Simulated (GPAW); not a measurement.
## BAs (honeycomb bilayer): changed settings of a GW run in GPAW

A base run on BAs (honeycomb bilayer), then changed inputs.

Program: GPAW 26.7.0. Level of theory: LDA and many-body steps on it, plane waves. Results are calculated unless marked as measured.

### 1. The structure

The cell holds 4 atoms: 2 B and 2 As. Cell: a = 3.345 Å, b = 3.345 Å, c = 14.600 Å, α = 90.0°, β = 90.0°, γ = 120.0°. It derives from BAs. Vacuum lies along c.

As a file:

```xyz
4
Lattice="3.3453 0.0000 0.0000 -1.6727 2.8972 0.0000 0.0000 0.0000 14.6000" Properties=species:S:1:pos:R:3
B     0.0000    1.9314    5.1639
As    1.6727    0.9657    5.1716
B     0.0000    1.9314    9.4361
As    1.6727    0.9657    9.4284
```

The structure was relaxed with LDA. The runs that relaxed it are not among those shown.

### 2. Base

This step: GPAW 26.7.0; G0W0 on LDA, plane waves, PAW.

Now the one-shot GW correction: screening in the RPA, then the self-energy of the levels asked for.

run.py

```python
import json
import numpy as np
from gpaw.mpi import world
from gpaw.response.g0w0 import G0W0

gw = G0W0('full.gpw',
    filename='gw',
    kpts=[0, 9],
    bands=(6, 10),
    ecut=24,
    nbands=37,
    truncation='2D',
    integrate_gamma='sphere',
    q0_correction=True,
    frequencies={'type': 'nonlinear', 'domega0': 0.15, 'omega2': 15.0},
    eta=0.1,
    nblocksmax=True)
gw.calculate()
res = {mode: {k: v for k, v in r.items() if k != 'sigma_eskwn'}
       for mode, r in gw.all_results.items()}

if world.rank == 0:
    with open('result.json', 'w') as f:
        json.dump(res, f, default=lambda x: x.tolist())
```

Started as:

```
$ mpirun -n 8 gpaw python run.py
```

Numbers of over 12 decimals in the logs are rounded to 6 here.

The log of the run:

```text
Using integrator: PointIntegrator
NonLinearFrequencyDescriptor(from 0.000 to 34.623 eV, 119 points)
Nonperiodic BCs:  [False False  True]
Using integrator: PointIntegrator
NonLinearFrequencyDescriptor(from 0.000 to 34.623 eV, 119 points)
Nonperiodic BCs:  [False False  True]
Applying analytical 2D correction to W:
    Evaluating Gamma point contribution to W on a 15x15x1 grid
  ___  _ _ _
 |   || | | |
 | | || | | |
 |__ ||_____|
 |___|

BZ k-points: Symmetries present (total): 12

  [... matrices ...]
144 k-points: 12 x 12 x 1 Monkhorst-Pack grid + [1/24,1/24,0.000000]
19 k-points in the irreducible part of the Brillouin zone
       k-points in crystal coordinates                weights
   0:    -0.00000000   -0.00000000    0.00000000          1/144
   1:     0.08333333   -0.00000000    0.00000000          6/144
   2:     0.16666667   -0.08333333    0.00000000          6/144
   3:     0.16666667   -0.00000000    0.00000000          6/144
   4:     0.25000000   -0.08333333    0.00000000         12/144
   5:     0.25000000   -0.00000000    0.00000000          6/144
   6:     0.33333333   -0.16666667    0.00000000          6/144
   7:     0.33333333   -0.08333333    0.00000000         12/144
   8:     0.33333333   -0.00000000    0.00000000          6/144
   9:     0.33333333    0.33333333    0.00000000          2/144
          ...
  18:     0.50000000    0.50000000    0.00000000          3/144

Distributing spins, k-points and bands (1 x 2 x 4) over 2 processes
Number of blocks: 4

Quasi particle states:
k-points (IBZ indices): [0, 9]
Band range: (6, 10)
  [... matrices ...]
Computational parameters:
Plane wave cut-off: 24 eV
Number of bands: 37
Coulomb cutoff: 2D
Broadening: 0.1 eV

fxc modes: GW
Kernel: RPA
Using full-frequency real axis integration
Summing all q:

Calculating screened Coulomb potential
2D Coulomb truncation
NonLinearFrequencyDescriptor(from 0.000 to 34.623 eV, 119 points)
Removing empty qpoint cache files...

Calculating chi0 body with:
    Ground state adapter containing:
    Number of spins: 1
    Number of kpoints: 144
    Number of irreducible kpoints: 19
    Number of completely occupied states: 8
    Number of partially occupied states: 8
    Occupied states memory: 4.1015625 M / cpu

    Linear response parametrization:
    q_c: [-2.0816681711721685e-17, -2.0816681711721685e-17, 0.0]
    Number of frequency points: 119
    Planewave cutoff: 24.0
    Number of bands: 37
    Number of planewaves: 41
    Broadening (eta): 0.1
    comm.size: 8
    kncomm.size: 2
    blockcomm.size: 4

    Memory estimate of potentially large arrays:
        chi0_wGG: 0.763088 M / cpu
Integrating chi0 body.

Symmetries of q_c:
    Direct symmetries (Uq -> q): 12
    Indirect symmetries (TUq -> q): 12
In total 24 allowed symmetries.

  [... matrices ...]
19 groups of equivalent kpoints. 86.805556% reduction.

Integral kind: spectral function
Integrating chi0 head and wings.

Symmetries of q_c:
    Direct symmetries (Uq -> q): 12
    Indirect symmetries (TUq -> q): 12
In total 24 allowed symmetries.

  [... matrices ...]
19 groups of equivalent kpoints. 86.805556% reduction.

Integral kind: spectral function wings

Calculating chi0 body with:
    Ground state adapter containing:
    Number of spins: 1
    Number of kpoints: 144
    Number of irreducible kpoints: 19
    Number of completely occupied states: 8
    Number of partially occupied states: 8
[... the further q-points ...]

Results:
f:      Occupation numbers
eps:     KS-eigenvalues [eV]
vxc:     KS vxc [eV]
exx:     Exact exchange [eV]
sigma:   Self-energies [eV]
dsigma:  Self-energy derivatives
Z:       Renormalization factors
qp:      QP-energies [eV]

k-point 0 (0): (-0.000, -0.000, 0.000)                GW
band       f     eps     vxc     exx   sigma  dsigma       Z      qp
                                                                   GW
   6   1.000  -1.834 -15.686 -17.676   2.669  -0.417   0.706  -1.354
   7   1.000  -1.834 -15.686 -17.676   2.669  -0.417   0.706  -1.354
   8   0.000   3.079  -5.387  -2.311  -2.570  -0.373   0.728   3.447
   9   0.000   3.861 -16.269 -10.444  -3.444  -0.507   0.664   5.441

k-point 1 (9): (0.333, 0.333, 0.000)                GW
band       f     eps     vxc     exx   sigma  dsigma       Z      qp
                                                                   GW
   6   1.000  -0.636 -12.742 -13.176   1.048  -0.427   0.701  -0.206
   7   1.000  -0.008 -13.503 -13.586   0.877  -0.404   0.712   0.557
   8   0.000   0.164 -11.064  -7.940  -1.616  -0.452   0.689   1.203
   9   0.000   0.642 -11.583  -8.227  -1.695  -0.470   0.680   1.771
```

Elapsed: 3.1 min, on 8 MPI ranks of Arm Neoverse V1, shared host; peak memory 3.8 GiB.

This step gave:

* G0W0 gap on the points computed: 0.6457 eV
* least direct G0W0 gap on the computed points: 0.6457 eV
* Z at the valence top: 0.7123
* Z at the conduction bottom: 0.6885
* starting gap on the mesh: 0.1721 eV
* k of the valence top: 0.3333, 0.3333, 0
* k of the conduction bottom: 0.3333, 0.3333, 0

The gap on the mesh goes from 0.17 eV to 0.65 eV, a correction of +0.47 eV.

### 3. Correction for sheets without truncation

Changes to run.py since step 2:

```diff
@@ -9,5 +9,4 @@
     bands=(6, 10),
-    ecut=24,
-    nbands=37,
-    truncation='2D',
+    ecut=32,
+    nbands=58,
     integrate_gamma='sphere',
```

Started as:

```
$ mpirun -n 8 gpaw python run.py
```

The log of the run:

```text
Using integrator: PointIntegrator
NonLinearFrequencyDescriptor(from 0.000 to 42.962 eV, 132 points)
Nonperiodic BCs:  [False False  True]
Using integrator: PointIntegrator
NonLinearFrequencyDescriptor(from 0.000 to 42.962 eV, 132 points)
Nonperiodic BCs:  [False False  True]

--- the script ended with ---
AssertionError
```

Run time: 30 s. Hardware: 8 MPI ranks; peak memory 1.8 GiB.

The run stopped with an error after 30 s.

The fault put into this input: correction for sheets without truncation.

### 4. The runs together

Times are wall times on 8 MPI ranks of Arm Neoverse V1, shared host, good to a factor of about two.

| run | mesh | bands | screening cutoff (eV) | DFT gap (eV) | gap on the mesh (eV) | direct (eV) | time |
| --- | --- | --- | --- | --- | --- | --- | --- |
| base | 12×12×1 | 37 | 24 | 0.172 | 0.646 | 0.646 | 3.1 min |

### 5. Outcome

```yaml
base: 0.646 eV
known_limits: not at the basis limit; no spin-orbit coupling
```

Bands and cutoff are finite, so the gap is not at the basis limit. The miss can reach some tenths of an eV and take either sign; the mesh is an error of its own. These stock PAW sets were not made for GW; the filled d or f shell of As lies in the frozen core, which bears on start and correction. In the G0W0 run levels were corrected at 2 k points alone, so a gap called «on the mesh» is the least over those, and an edge elsewhere would be missed. Mesh or cutoff lie under what a gap needs, so these runs test behaviour and cost; their gaps are not to be quoted. The many-body steps are scalar-relativistic: spin-orbit coupling is not in them.

[Paths, hosts, dates, memory and timing lines, banners, echoed tables and standing remarks are left out of the program output.]

[Logs are printed without paths, hosts, clocks, repeated set-up lines and the standing remarks that a program may print on its own settings, such as how far it seeks lower states.]

[Runs of the session that timed out or met a known fault of the program may be left out.]

[Hosts, paths, dates, database ids (printed as entryN), source tags and the programs' standing remarks are cut or masked in the printed files.]
